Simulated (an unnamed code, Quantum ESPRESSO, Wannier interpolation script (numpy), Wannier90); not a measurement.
# free-standing triangular V monolayer, spacing 3.216 A: anomalous Hall and Nernst conductivities from Wannier functions, part 2 of 3

Wanted: a Wannier model of free-standing triangular V monolayer, spacing 3.216 A with spin–orbit coupling, checked against the run, and its Hall response.

Quantum ESPRESSO and Wannier90; PBE, plane waves, spinors with spin–orbit coupling; Wannier interpolation.

So far. Step 2 (The state with spin–orbit coupling): The run ends ferromagnetic, in the typed pattern.

## Step 7: Check of the interpolation

Level of this step: PBE plane-wave DFT on spinors with spin-orbit coupling, PseudoDojo norm-conserving fully relativistic potentials; Wannier interpolation (Wannier90).

Before any sum the model is held against the path.

The input, w.win:

```
(the same file with)
geninterp = true
```

On the command line:

```
$ OMP_NUM_THREADS=1 postw90.x w > geninterp.out
```

Log:

```text
[excerpt: banners, tables of k-points and intermediate centres left out]
                                    SYSTEM
                                    ------
                              Lattice Vectors (Ang)
                    a_1     3.216000   0.000000   0.000000
                    a_2    -1.608000   2.785138   0.000000
                    a_3     0.000000   0.000000  14.000000
                   Unit Cell Volume:     125.39805  (Ang^3)
                        Reciprocal-Space Vectors (Ang^-1)
                    b_1     1.953727   1.127985  -0.000000
                    b_2     0.000000   2.255969   0.000000
                    b_3     0.000000  -0.000000   0.448799
 *----------------------------------------------------------------------------*
 |   Site       Fractional Coordinate          Cartesian Coordinate (Ang)     |
 +----------------------------------------------------------------------------+
 | v    1   0.00000   0.00000   0.50000   |    0.00000   0.00000   7.00000    |
 *----------------------------------------------------------------------------*
 *-------------------------------- POSTW90 -----------------------------------*
 |  Number of Wannier Functions               :                18             |
 |  Number of electrons per state             :                 1             |
 |  Scissor shift applied to conduction bands :             0.000             |
 |  Number of valence bands                   :       not defined             |
 |  Fermi energy (eV)                         :             0.000             |
 |  Output verbosity (1=low, 5=high)          :                 1             |
 |  Timing Level (1=low, 5=high)              :                 1             |
 |  Optimisation (0=memory, 3=speed)          :                 3             |
[... cut ...]
 *----------------------------------------------------------------------------*
 *----------------------------------------------------------------------------*
 *------------------------Generic Band Interpolation--------------------------*
 |  Compute Properties at given k-points      :                 T             |
 |  Calculate band gradients                  :                 F             |
 |  Write data into a single file             :                 T             |
 *----------------------------------------------------------------------------*
 *---------------------------------- K-MESH ----------------------------------*
 +----------------------------------------------------------------------------+
 |                    Distance to Nearest-Neighbour Shells                    |
 |                    ------------------------------------                    |
 |          Shell             Distance (Ang^-1)          Multiplicity         |
 |          -----             -----------------          ------------         |
 +----------------------------------------------------------------------------+
 | The b-vectors are chosen automatically                                     |
 | The following shells are used:                       1,  2                 |
 +----------------------------------------------------------------------------+
 |                        Shell   # Nearest-Neighbours                        |
 |                        -----   --------------------                        |
 |                          1               2                                 |
 |                          2               6                                 |
 +----------------------------------------------------------------------------+
 | Completeness relation is fully satisfied [Eq. (B1), PRB 56, 12847 (1997)]  |
 +----------------------------------------------------------------------------+
 |                  b_k Vectors (Ang^-1) and Weights (Ang^2)                  |
 |                  ----------------------------------------                  |
 |            No.         b_k(x)      b_k(y)      b_k(z)        w_b           |
 |            ---        --------------------------------     --------        |
 +----------------------------------------------------------------------------+
 |                           b_k Directions (Ang^-1)                          |
 |                           -----------------------                          |
 |            No.           x           y           z                         |
 |            ---        --------------------------------                     |
 +----------------------------------------------------------------------------+
 Reading restart information from file w.chk :
 written on   at 20:37:52 ... done
 *---------------------------------------------------------------------------*
 |                      Generic Band Interpolation routines                  |
 *---------------------------------------------------------------------------*
 |                                All done.                                  |
 *---------------------------------------------------------------------------*
 All done: postw90 exiting
```

Wannier model against the run's bands. Electronic bands along the path, in eV, zero at the Fermi level; # counts the bands kept:

```csv
point,#2,#3,#4,#5,#6,#7,#8,#9
Γ,-2.64,-0.94,-0.58,-0.53,0.34,0.38,0.41,1.59
halfway,-1.41,-0.92,-0.69,-0.61,0.04,0.28,1.58,1.65
M,-1.03,-0.29,0.15,0.26,0.72,0.81,1.32,2.27
halfway,-0.90,-0.37,-0.26,-0.10,0.64,1.52,1.71,2.19
K,-1.04,-0.58,-0.55,-0.23,1.21,1.22,1.99,2.01
halfway,-1.06,-0.98,-0.74,-0.55,0.16,0.32,1.52,1.56
Γ,-2.64,-0.94,-0.58,-0.53,0.34,0.38,0.41,1.59
```

The same for DFT:

```csv
point,#2,#3,#4,#5,#6,#7,#8,#9
Γ,-2.64,-0.94,-0.58,-0.53,0.34,0.38,0.41,1.59
M,-1.04,-0.29,0.16,0.27,0.67,0.73,1.37,2.11
K,-1.02,-0.57,-0.55,-0.23,1.24,1.25,1.97,1.99
Γ,-2.64,-0.94,-0.58,-0.53,0.34,0.38,0.41,1.59
```

This step gave:

```
miss along the path near the Fermi energy, r.m.s.  : 0.0354 eV
miss along the path near the Fermi energy, largest : 0.2286 eV
```

## Step 8: Hall conductivity by postw90

postw90 sums the same curvature point by point at zero temperature, here on a coarse mesh as a check of size and sign.

The input, w.win:

```
(the same file with)
berry = true
berry_task = ahc
berry_kmesh = 55 55 1
berry_curv_adpt_kmesh = 3
berry_curv_adpt_kmesh_thresh = 50
fermi_energy_min = -2.7197
fermi_energy_max = -0.7197
fermi_energy_step = 0.1
```

On the command line:

```
$ OMP_NUM_THREADS=1 mpirun -n 2 postw90.x w > ahc.out
```

Log:

```text
[excerpt: banners, tables of k-points and intermediate centres left out]
                                    SYSTEM
                                    ------
                              Lattice Vectors (Ang)
                    a_1     3.216000   0.000000   0.000000
                    a_2    -1.608000   2.785138   0.000000
                    a_3     0.000000   0.000000  14.000000
                   Unit Cell Volume:     125.39805  (Ang^3)
                        Reciprocal-Space Vectors (Ang^-1)
                    b_1     1.953727   1.127985  -0.000000
                    b_2     0.000000   2.255969   0.000000
                    b_3     0.000000  -0.000000   0.448799
 *----------------------------------------------------------------------------*
 |   Site       Fractional Coordinate          Cartesian Coordinate (Ang)     |
 +----------------------------------------------------------------------------+
 | v    1   0.00000   0.00000   0.50000   |    0.00000   0.00000   7.00000    |
 *----------------------------------------------------------------------------*
 *-------------------------------- POSTW90 -----------------------------------*
 |  Number of Wannier Functions               :                18             |
 |  Number of electrons per state             :                 1             |
 |  Scissor shift applied to conduction bands :             0.000             |
 |  Number of valence bands                   :       not defined             |
 |  Fermi energy     :      21 steps from   -2.720 to   -0.720 eV             |
 |  Output verbosity (1=low, 5=high)          :                 1             |
 |  Timing Level (1=low, 5=high)              :                 1             |
 |  Optimisation (0=memory, 3=speed)          :                 3             |
[... cut ...]
 ==========    -0.0000     0.0000     4.1604
 Fermi energy (ev):   -1.7197
  Points triggering refinement:    0( 0.00%)
 AHC (S/cm)       x          y          z
 ==========    -0.0000     0.0000    -8.7851
 Fermi energy (ev):   -1.6197
  Points triggering refinement:   12( 0.40%)
 AHC (S/cm)       x          y          z
 ==========    -0.0000     0.0000   -80.3121
 Fermi energy (ev):   -1.5197
  Points triggering refinement:    0( 0.00%)
 AHC (S/cm)       x          y          z
 ==========    -0.0000     0.0000   -21.7531
 Fermi energy (ev):   -1.4197
  Points triggering refinement:    0( 0.00%)
 AHC (S/cm)       x          y          z
 ==========    -0.0000     0.0000   -31.4557
 Fermi energy (ev):   -1.3197
  Points triggering refinement:    7( 0.23%)
 AHC (S/cm)       x          y          z
 ==========    -0.0000     0.0000  -286.9895
 Fermi energy (ev):   -1.2197
  Points triggering refinement:    0( 0.00%)
 AHC (S/cm)       x          y          z
 ==========    -0.0000     0.0000   -56.9168
 Fermi energy (ev):   -1.1197
  Points triggering refinement:    0( 0.00%)
 AHC (S/cm)       x          y          z
 ==========    -0.0000     0.0000   -61.6558
 Fermi energy (ev):   -1.0197
  Points triggering refinement:    0( 0.00%)
 AHC (S/cm)       x          y          z
 ==========    -0.0000    -0.0000   -32.2008
 Fermi energy (ev):   -0.9197
  Points triggering refinement:    6( 0.20%)
 AHC (S/cm)       x          y          z
 ==========    -0.0000    -0.0000   -40.8054
 Fermi energy (ev):   -0.8197
  Points triggering refinement:    0( 0.00%)
 AHC (S/cm)       x          y          z
 ==========    -0.0000    -0.0000   -14.3596
 Fermi energy (ev):   -0.7197
  Points triggering refinement:    0( 0.00%)
 AHC (S/cm)       x          y          z
 ==========    -0.0000    -0.0000   -16.1244
 All done: postw90 exiting
```

T = 0 K, mesh [55, 55, 1]. Anomalous Hall conductivity, xy against shift of the Fermi energy, zero at the Fermi energy typed for the model:

```csv
shift of the Fermi energy (eV),"anomalous Hall conductivity, xy (e²/h)"
-1.000,-0.095
-0.900,0.039
-0.800,0.085
-0.700,0.185
-0.600,0.636
-0.500,0.679
-0.400,0.209
-0.300,0.094
-0.200,0.044
-0.100,0.015
0.000,-0.032
0.100,-0.29
0.200,-0.079
0.300,-0.114
0.400,-1.04
0.500,-0.206
0.600,-0.223
0.700,-0.116
0.800,-0.147
0.900,-0.052
1.000,-0.058
```

The scan is centred on the Fermi energy typed for the model. At zero temperature and on this coarse mesh it is a rough check: at zero shift it gives -0.032 against -0.188 from the script's dense sum, whose Fermi energy is moved by +49 meV.

[end of part 2 of 3]

[Logs and program files are shortened in this print: banners, set-up blocks, solver, clock and traceback lines can be left out without a mark of their own.]

[Logs are printed without paths, hosts, clocks, repeated set-up lines and the standing remarks that a program may print on its own settings, such as how far it seeks lower states.]

[Hosts, paths, dates, database ids (printed as entryN), source tags and the programs' standing remarks are cut or masked in the printed files.]

[Where a cell is said to come from a database of computed structures, the database is the Materials Project.]

[Lattice constants of own cells that a recipe calls measured were typed without a cited source.]

[This study's Quantum ESPRESSO runs used version 7.5.]
